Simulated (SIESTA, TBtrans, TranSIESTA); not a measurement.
# 7 atomic layers of AlAs(001), As-terminated, between Al(100) leads (relaxed at zero bias, lead layers held): electron transport, part 2 of 3

A study of how the conductance of 7 atomic layers of AlAs(001), As-terminated, between Al(100) leads (relaxed at zero bias, lead layers held) changes with the level of theory. The current runs along the third cell vector; the first and last atoms are layers of the leads.

SIESTA 5.4.2, TranSIESTA 5.4.2 and TBtrans 5.4.2; PBE, numerical atomic orbitals (DZP), PseudoDojo norm-conserving files converted to PSML; other levels are named step by step (the session's first sound run).

So far. Step 2 (Relaxation with the leads held): The path lists 10 of the run's 11 geometries; the energy of the last one is missing from the table. From the first geometry to the last the energy changes by -1.36 eV. Step 3 (One principal layer of the lead): SIESTA lists orbital radii in bohr. The longest on the lead's atoms, 7.97 bohr, is 4.22 Å, so two such orbitals overlap up to 8.43 Å; the nearest atoms of layers two apart are 10.30 Å apart.

### Step 4. The junction at zero bias

This step: PBE, numerical atomic orbitals (DZP), PseudoDojo norm-conserving files converted to PSML; open system by non-equilibrium Green functions (TranSIESTA 5.4.2).

System of this step: 7 atomic layers of AlAs(001), As-terminated, between Al(100) leads as built, then relaxed. The cell holds 33 atoms: 29 Al and 4 As. Its edges and angles: a = 4.040 Å, b = 4.040 Å, c = 35.735 Å, α = 90.0°, β = 90.0°, γ = 90.0°. Regions: left electrode layer, 8 atoms (8 Al); scattering region, 17 atoms (13 Al and 4 As); right electrode layer, 8 atoms (8 Al). The structure's axis is c.

Now the junction itself. A periodic cycle gives a start, then the density is found from Green functions with open boundaries, summed on a complex contour that starts below the deepest valence shell.

The input, DEV.fdf:

```
SystemLabel DEV
NumberOfAtoms 33
NumberOfSpecies 2
%block ChemicalSpeciesLabel
  1 13 Al
  2 33 As
%endblock ChemicalSpeciesLabel
LatticeConstant 1.0 Ang
%block LatticeVectors
  4.040000 0.000000 0.000000
  0.000000 4.040000 0.000000
  0.000000 0.000000 35.734878
%endblock LatticeVectors
AtomicCoordinatesFormat Ang
%block AtomicCoordinatesAndAtomicSpecies
  0.000000 0.000000 1.010000 1
  2.020000 2.020000 1.010000 1
  2.020000 0.000000 3.030000 1
  0.000000 2.020000 3.030000 1
  0.000000 0.000000 5.050000 1
  2.020000 2.020000 5.050000 1
  2.020000 0.000000 7.070000 1
  0.000000 2.020000 7.070000 1
  -0.000000 0.000000 8.912830 1
  2.020000 2.020000 8.997904 1
  2.020000 -0.000000 10.732617 1
  0.000000 2.020000 10.933518 1
  0.000000 0.000000 12.658272 2
  2.020000 0.000000 14.106304 1
  2.020000 2.020000 15.480093 2
  -0.000000 2.020000 16.857800 1
  -0.000000 0.000000 18.233850 2
  2.020000 0.000000 19.611518 1
  2.020000 2.020000 21.062597 2
  2.020000 0.000000 22.994722 1
  -0.000000 2.020000 22.791083 1
  0.000000 -0.000000 24.744877 1
  2.020000 2.020000 24.837643 1
  2.020000 -0.000000 26.711727 1
  0.000000 2.020000 26.725633 1
  0.000000 0.000000 28.664878 1
  2.020000 2.020000 28.664878 1
  2.020000 0.000000 30.684878 1
  0.000000 2.020000 30.684878 1
  0.000000 0.000000 32.704878 1
  2.020000 2.020000 32.704878 1
  2.020000 0.000000 34.724878 1
  0.000000 2.020000 34.724878 1
%endblock AtomicCoordinatesAndAtomicSpecies
XC.Functional GGA
XC.Authors PBE
PAO.BasisSize DZP
PAO.EnergyShift 0.01 Ry
PAO.SplitNorm 0.15
Mesh.Cutoff 250 Ry
ElectronicTemperature 300 K
Spin non-polarized
MaxSCFIterations 200
SCF.MustConverge true
SCF.DM.Tolerance 0.002
SCF.H.Tolerance 0.03 eV
TS.SCF.DM.Tolerance 0.0001
TS.SCF.H.Tolerance 2.205e-04 Ry
SCF.Mixer.Method Pulay
SCF.Mixer.Weight 0.05
SCF.Mixer.History 10
WriteMullikenPop 1
%block kgrid.MonkhorstPack
  6 0 0 0.0
  0 6 0 0.0
  0 0 2 0.0
%endblock kgrid.MonkhorstPack
%block TS.Elecs
  Left
  Right
%endblock TS.Elecs
%block TS.Elec.Left
  HS ELEC.TSHS
  DM-init bulk
  chemical-potential Left
  semi-inf-direction -A3
  electrode-position 1
  bulk true
  Eta 0.0001 eV
  Out-of-core true
  tbt.Out-of-core false
%endblock TS.Elec.Left
%block TS.Elec.Right
  HS ELEC.TSHS
  DM-init bulk
  chemical-potential Right
  semi-inf-direction +A3
  electrode-position end -1
  bulk true
  Eta 0.0001 eV
  Out-of-core true
  tbt.Out-of-core false
%endblock TS.Elec.Right
%block TS.ChemPots
  Left
  Right
%endblock TS.ChemPots
%block TS.ChemPot.Left
  mu V/2
  contour.eq
    begin
      C-Left
      T-Left
    end
%endblock TS.ChemPot.Left
%block TS.Contour.C-Left
  part circle
  from -60.0 eV + V/2 to -10 kT + V/2
  points 40
  method g-legendre
%endblock TS.Contour.C-Left
%block TS.Contour.T-Left
  part tail
  from prev to inf
  points 10
  method g-fermi
%endblock TS.Contour.T-Left
%block TS.ChemPot.Right
  mu -V/2
  contour.eq
    begin
      C-Right
      T-Right
    end
%endblock TS.ChemPot.Right
%block TS.Contour.C-Right
  part circle
  from -60.0 eV - V/2 to -10 kT - V/2
  points 40
  method g-legendre
%endblock TS.Contour.C-Right
%block TS.Contour.T-Right
  part tail
  from prev to inf
  points 10
  method g-fermi
%endblock TS.Contour.T-Right
TS.Elecs.Neglect.Principal true
TS.Contours.Eq.Pole 2.5 eV
%block TS.Contours.nEq
  neq
%endblock TS.Contours.nEq
%block TS.Contour.nEq.neq
  part line
  from -|V|/2 - 5 kT to |V|/2 + 5 kT
  delta 0.02 eV
  method mid-rule
%endblock TS.Contour.nEq.neq
Diag.ParallelOverK true
SaveElectrostaticPotential true
DM.UseSaveDM true
SolutionMethod transiesta
TS.Voltage 0 eV
TS.SCF.dQ.Converge false
TS.Contours.nEq.Eta 0.005 eV
```

Started as:

```sh
> OMP_NUM_THREADS=1 mpirun -n 4 siesta DEV.fdf > dzp.scf0.out
```

What it wrote:

```text
[set-up: chosen lines alone; mixer, timer, moment and ruler lines and repeats of a warning are left out throughout]
                           *  WELCOME TO SIESTA  *
reinit: Reading from file DEV.fdf
reinit: System Label: DEV
Semicore shell(s) with 10 electrons included in the valence for As
# WARNING: This information might be incomplete!
siesta: System type = bulk
initatomlists: Number of atoms, orbitals, and projectors:     33   449   594
redata: Spin configuration                          = none
redata: Mesh Cutoff                                 =   250.0000 Ry
redata: Max. number of SCF Iter                     =      200
Total number of electrons:   147.000000
siesta: k-grid: Number of k-points = 46
Electrode: Left has very few k-points in the semi-infinite direction, at least 20 is recommended.
ts: Voltage                                         =    0.0000 Volts
ts: Electronic temperature                          =  300.000000 K
ts: Solution method                                 =    BTD
ts:           >> Electrodes <<
ts: >> Left
ts:   Semi-infinite direction for electrode         = negative wrt. E3
ts:   Chemical shift                                =    0.000000 eV
ts:   Electronic temperature                        =  300.000000 K
ts:   Bulk H, S in electrode region                 =    T
ts: >> Right
ts:   Semi-infinite direction for electrode         = positive wrt. E3
ts:   Chemical shift                                =    0.000000 eV
ts:   Electronic temperature                        =  300.000000 K
ts:   Bulk H, S in electrode region                 =    T
ts:            >> Residual contour <<
ts:    Number of poles                              =   16
ts:          >> Equilibrium contour <<
 Left principal cell is perfect!
 Right principal cell is perfect!
Attempting to read DM, EDM from TSDE file... Failed...
Attempting to read DM from file... Failed...
transiesta: Initialization run using siesta
InitMesh: MESH = 40 x 40 x 360 = 576000
InitMesh: Mesh cutoff (required, used) =   250.000   270.931 Ry
[...]
iscf     Eharris(eV)        E_KS(eV)     FreeEng(eV)     dDmax    Ef(eV) dHmax(eV)
   scf:    1   -13189.959242   -13335.083449   -13335.106129  1.783218 -4.469749 67.265551
   scf:    2   -12064.273660   -12997.800701   -12997.831522  0.389659 -5.734861229.924020
   scf:    3   -13373.755132   -13367.623859   -13367.642848  0.283775 -4.600991  3.113158
   scf:    4   -13364.010300   -13366.780162   -13366.799978  0.011669 -4.608790 10.693514
   scf:    5   -13367.942855   -13367.934712   -13367.954380  0.008543 -4.620562  5.932163
[... further lines left out ...]
ts-scf:  198    66256.144307    36703.344228    36703.344228585.292055 -4.878392**********
ts-q:   160.945    21.608   -47.632    21.608   -51.549 -0.396E+02
ts-scf:  199   -22109.920722    -7936.412157    -7936.412157567.545332 -4.878392341.602681
ts-q:   229.448    21.608   -78.716    21.608  -164.280 -0.115E+03
ts-scf:  200   128931.618912    35460.028136    35460.028136574.393367 -4.878392**********
SCF_NOT_CONV: SCF did not converge in maximum number of steps (required).
[...]
Stopping Program from Node:    0
```

The job ended after 35 min (4 MPI ranks of Arm Neoverse V1, shared host; peak memory 1.7 GiB).

No converged result was reached; the numbers in the log don't describe the system.

The cycle did not settle within its cap; gentler mixing or a higher electronic temperature are the usual first tries.

### Step 5. The junction at zero bias, case periodic cell

This step: PBE, numerical atomic orbitals (DZP), PseudoDojo norm-conserving files converted to PSML; periodic run of the junction (SIESTA 5.4.2).

Changed here: periodic cell. A periodic run needs no contour and no self-energies in its cycle; at zero bias it agrees with the open one where the leads screen well.

DEV.fdf: that of step 4 with these lines changed.

```diff
@@ -59,6 +59,4 @@
 SCF.MustConverge true
-SCF.DM.Tolerance 0.002
-SCF.H.Tolerance 0.03 eV
-TS.SCF.DM.Tolerance 0.0001
-TS.SCF.H.Tolerance 2.205e-04 Ry
+SCF.DM.Tolerance 0.0001
+SCF.H.Tolerance 0.001 eV
 SCF.Mixer.Method Pulay
@@ -156,5 +154,3 @@
 DM.UseSaveDM true
-SolutionMethod transiesta
-TS.Voltage 0 eV
-TS.SCF.dQ.Converge false
-TS.Contours.nEq.Eta 0.005 eV
+SolutionMethod diagon
+TS.HS.Save true
```

Started as:

```sh
> OMP_NUM_THREADS=1 mpirun -n 4 siesta DEV.fdf > periodic.scf0.out
```

What it wrote:

```text
[...]
initatomlists: Number of atoms, orbitals, and projectors:     33   449   594
siesta: k-grid: Number of k-points = 46
Attempting to read DM from file... Failed...
InitMesh: MESH = 40 x 40 x 360 = 576000
[...]
iscf     Eharris(eV)        E_KS(eV)     FreeEng(eV)     dDmax    Ef(eV) dHmax(eV)
[...]
scf:   20   -13368.277537   -13368.277533   -13368.296350  0.000052 -4.318883  0.002236
   scf:   21   -13368.277537   -13368.277535   -13368.296352  0.000072 -4.318789  0.002635
   scf:   22   -13368.277537   -13368.277536   -13368.296353  0.000038 -4.318723  0.001597
   scf:   23   -13368.277538   -13368.277537   -13368.296353  0.000034 -4.318678  0.000938
[...]
SCF Convergence by DM+H criterion
max |DM_out - DM_in|         :     0.0000340288
max |H_out - H_in|      (eV) :     0.0009382796
SCF cycle converged after 23 iterations
siesta:         Total =  -13368.277537
siesta:         Fermi =      -4.318678
Job completed
```

Run time: 3.2 min. Hardware: 4 MPI ranks; peak memory 1.7 GiB.

Counted from each run's Fermi level, the end layer's on-site energies lie 0.077 eV from those of the bulk electrode, a step that scatters a little.

### Step 6. Transmission at zero bias

This step: PBE, numerical atomic orbitals (DZP), PseudoDojo norm-conserving files converted to PSML; Hamiltonian of the periodic cell between leads' self-energies (TBtrans 5.4.2).

With the Hamiltonian fixed, the transmission follows on an energy grid along the real axis; no further self-consistency is needed.

The input, TBT.fdf:

```
TS.Voltage 0 eV
TBT.HS DEV.TSHS
%block TBT.k
  12 0 0 0.0
  0 12 0 0.0
  0 0 1 0.0
%endblock TBT.k
%block TBT.Contour.line
  from -0.62 eV to 0.62 eV
  delta 0.04 eV
  method mid-rule
%endblock TBT.Contour.line
TBT.T.Bulk true
TBT.DOS.Gf true
TBT.T.Eig 0
TBT.Elecs.Eta 0.0001 eV
%include DEV.fdf
```

Started as:

```sh
> OMP_NUM_THREADS=1 mpirun -n 4 tbtrans TBT.fdf > periodic.tbt0.out
```

What it wrote:

```text
[set-up: chosen lines alone; mixer, timer, moment and ruler lines and repeats of a warning are left out throughout]
                           *  WELCOME TO TBtrans  *
reinit: Reading from file TBT.fdf
reinit: System Label: DEV
tbt: Number of transport k-points = 74
tbt: Electronic temperature (reference)             =  300.0000 K
tbt: No applied bias
tbt:           >> Electrodes <<
tbt: >> Left
tbt:   Chemical shift                               =    0.000000 eV
tbt:   Electronic temperature                       =  300.000000 K
tbt:   Electrode self-energy imaginary Eta          =  0.1000E-03 eV
tbt: >> Right
tbt:   Chemical shift                               =    0.000000 eV
tbt:   Electronic temperature                       =  300.000000 K
tbt:   Electrode self-energy imaginary Eta          =  0.1000E-03 eV
ts:              >> TBtrans contour <<
 Left principal cell is perfect!
 Right principal cell is perfect!
Region (17): [A]-device
  [ 9 -- 25 ]
  [ 1 -- 8 ]
  [ 9 -- 14 ]
  [ 26 -- 33 ]
  [ 19 -- 25 ]
Region (3): [TRI] device region
tbt: [memory] sum of electrode and sparse: 23.351 MB
tbt: Estimated file size of DEV.TBT.nc: 3.964 MB
[...]
Currents (ensure entire Fermi function window):
Left -> Right, V [V] / I [A]:  0.00000     V /  0.00000     A
Left -> Right, V [V] / P [W]:  0.00000     V /  0.00000     W
```

It took 85 s on 4 MPI ranks; peak memory 0.26 GiB.

Numbers from this step:

| Item | Value |
| --- | --- |
| transmission at the Fermi level | 0.06758 |
| open channels of the lead | 3.173 |
| conductance | 0.06989 G₀ |
| conductance per area | 3.32e13 S/m² |

One spin. Table of transmission by energy, zero at the Fermi level:

```
energy (eV)  transmission
     -0.600        0.0360
     -0.560        0.0359
     -0.480        0.0385
     -0.440        0.0458
     -0.360        0.0706
     -0.320        0.0918
     -0.240        0.0863
     -0.200        0.0844
     -0.160        0.0859
     -0.080        0.0696
     -0.040        0.0679
      0.000        0.0676
      0.040        0.0698
      0.080        0.0796
      0.160        0.0901
      0.200        0.0990
      0.240         0.101
      0.320         0.139
      0.360         0.151
      0.400         0.163
      0.440         0.126
      0.480         0.147
      0.560         0.156
      0.600         0.171
```

At the mean Fermi level; k in fractions of b1, b2. Transmission by k, the first 40 of 74 rows:

```
      k1       k2    weight         t
 -0.4167        0   0.01389   0.09375
 -0.3333        0   0.01389    0.2274
   -0.25        0   0.01389    0.1745
 -0.1667        0   0.01389    0.1816
-0.08333        0   0.01389     0.298
       0        0  0.006944    0.1152
     0.5        0  0.006944   7.07e-6
 -0.4167  0.08333   0.01389   4.05e-4
 -0.3333  0.08333   0.01389    0.1054
   -0.25  0.08333   0.01389  0.005294
 -0.1667  0.08333   0.01389   0.01722
-0.08333  0.08333   0.01389   0.07735
       0  0.08333   0.01389    0.2756
 0.08333  0.08333   0.01389   0.07735
  0.1667  0.08333   0.01389   0.01722
    0.25  0.08333   0.01389  0.005294
  0.3333  0.08333   0.01389    0.1054
  0.4167  0.08333   0.01389   4.05e-4
     0.5  0.08333   0.01389  0.001413
 -0.4167   0.1667   0.01389   0.02595
 -0.3333   0.1667   0.01389   0.03666
   -0.25   0.1667   0.01389   0.04318
 -0.1667   0.1667   0.01389   0.03158
-0.08333   0.1667   0.01389   0.01577
       0   0.1667   0.01389    0.1956
 0.08333   0.1667   0.01389   0.01577
  0.1667   0.1667   0.01389   0.03158
    0.25   0.1667   0.01389   0.04318
  0.3333   0.1667   0.01389   0.03666
  0.4167   0.1667   0.01389   0.02595
     0.5   0.1667   0.01389   0.01281
 -0.4167     0.25   0.01389   0.04394
 -0.3333     0.25   0.01389   0.05808
   -0.25     0.25   0.01389   0.05238
 -0.1667     0.25   0.01389   0.04292
-0.08333     0.25   0.01389  0.005022
       0     0.25   0.01389    0.1999
 0.08333     0.25   0.01389  0.005022
  0.1667     0.25   0.01389   0.04292
    0.25     0.25   0.01389   0.05238
```

Mulliken DOS an atom, one spin over height of the atomic layer and energy from the Fermi level.

Ten even steps from '0' (0.026 states/eV) to '9' (0.341 states/eV), each cell a mean:
```
364411144653
474411154754
363301033654
464411044654
363301033653
463301154764
353301154754
353300034654
353300133654
353200033554
453200023554
452200133765
452200022554
452100012554
452200022799
452200012554
452100012554
342100012443
342100012443
342100012444
442100012454
342100012443
```
Columns: height of the atomic layer (Å) from 8.96 to 26.7 (not evenly spaced); rows upwards: energy from the Fermi level (eV) from -0.6 to 0.6.

One spin. Table of open channels of the lead by energy, zero at the Fermi level:

energy (eV), open channels of the lead and a bar from the least value:
```
   -0.600       3.06 ###
   -0.560       3.01 
   -0.520       3.01 
   -0.480       3.01 
   -0.440       3.01 
   -0.400       3.06 ###
   -0.360       3.12 #####
   -0.320       3.14 ######
   -0.280       3.14 ######
   -0.240       3.20 #########
   -0.200       3.26 ###########
   -0.160       3.26 ###########
   -0.120       3.26 ###########
   -0.080       3.31 ##############
   -0.040       3.31 ##############
    0.000       3.17 ########
    0.040       3.23 ##########
    0.080       3.23 ##########
    0.120       3.17 ########
    0.160       3.13 ######
    0.200       3.13 ######
    0.240       3.13 ######
    0.280       3.19 ########
    0.320       3.35 ################
    0.360       3.35 ################
    0.400       3.35 ################
    0.440       3.30 #############
    0.480       3.33 ###############
    0.520       3.55 #########################
    0.560       3.55 #########################
    0.600       3.66 ##############################
```

One spin; device region. Density of states, device against energy, zero at the Fermi level; read off at these points:

| energy (eV) | density of states, device (states/eV) |
| --- | --- |
| -0.600 | 1.96 |
| -0.560 | 2.04 |
| -0.520 | 2.15 |
| -0.480 | 2.04 |
| -0.440 | 1.98 |
| -0.400 | 2.06 |
| -0.360 | 2.15 |
| -0.320 | 2.23 |
| -0.280 | 2.33 |
| -0.240 | 2.54 |
| -0.200 | 3.36 |
| -0.160 | 2.36 |
| -0.120 | 2.27 |
| -0.080 | 2.31 |
| -0.040 | 2.90 |
| 0.000 | 2.31 |
| 0.040 | 2.53 |
| 0.080 | 2.29 |
| 0.120 | 2.87 |
| 0.160 | 2.26 |
| 0.200 | 2.62 |
| 0.240 | 2.32 |
| 0.280 | 3.47 |
| 0.320 | 2.64 |
| 0.360 | 2.55 |
| 0.400 | 2.69 |
| 0.440 | 2.85 |
| 0.480 | 2.61 |
| 0.520 | 3.01 |
| 0.560 | 2.85 |
| 0.600 | 2.67 |

The conductance is 0.0699 G0. By hand: With G0 = 2e²/h = 77.48 µS, G = 0.0699 × 77.48 µS = 5.42 µS, a resistance of 185 kΩ a cell. Per area that is a resistance of 0.0301 Ω µm².

### Step 7. Self-consistent junction, 0 V, case basis SZP, periodic cell

This step: PBE, numerical atomic orbitals (SZP), PseudoDojo norm-conserving files converted to PSML; periodic run of the junction (SIESTA 5.4.2).

Changed here: basis SZP, periodic cell. A smaller basis is cheaper as a rule and a larger one more complete; the conductance shows what that is worth. The electrode was run again at this level first.

DEV.fdf: that of step 5 with these lines changed.

```diff
@@ -51,3 +51,3 @@
 XC.Authors PBE
-PAO.BasisSize DZP
+PAO.BasisSize SZP
 PAO.EnergyShift 0.01 Ry
```

Started as:

```sh
> OMP_NUM_THREADS=1 mpirun -n 4 siesta DEV.fdf > szp.scf0.out
```

What it wrote:

```text
[...]
initatomlists: Number of atoms, orbitals, and projectors:     33   317   594
siesta: k-grid: Number of k-points = 46
Attempting to read DM from file... Failed...
InitMesh: MESH = 40 x 40 x 360 = 576000
[...]
iscf     Eharris(eV)        E_KS(eV)     FreeEng(eV)     dDmax    Ef(eV) dHmax(eV)
[...]
scf:   19   -13358.400107   -13358.400104   -13358.419818  0.000086 -4.315421  0.003144
   scf:   20   -13358.400115   -13358.400110   -13358.419822  0.000307 -4.315232  0.001475
   scf:   21   -13358.400111   -13358.400110   -13358.419822  0.000029 -4.315207  0.001215
   scf:   22   -13358.400112   -13358.400111   -13358.419823  0.000024 -4.315194  0.000802
[...]
SCF Convergence by DM+H criterion
max |DM_out - DM_in|         :     0.0000244555
max |H_out - H_in|      (eV) :     0.0008022167
SCF cycle converged after 22 iterations
siesta:         Total =  -13358.400111
siesta:         Fermi =      -4.315194
Job completed
```

Wall time 1.8 min (4 MPI ranks); peak memory 1.4 GiB.

Counted from each run's Fermi level, the end layer's on-site energies lie 0.078 eV from those of the bulk electrode, a step that scatters a little. The largest force on an atom between the electrode layers is 0.57 eV/Å.

[end of part 2 of 3]

[Logs are printed without paths, hosts, clocks, repeated set-up lines and the standing remarks that a program may print on its own settings, such as how far it seeks lower states.]

[Hosts, paths, dates, database ids (printed as entryN), source tags and the programs' standing remarks are cut or masked in the printed files.]

[The hand estimate by Mott's formula is printed only where it lies within 25 % of the full integral.]
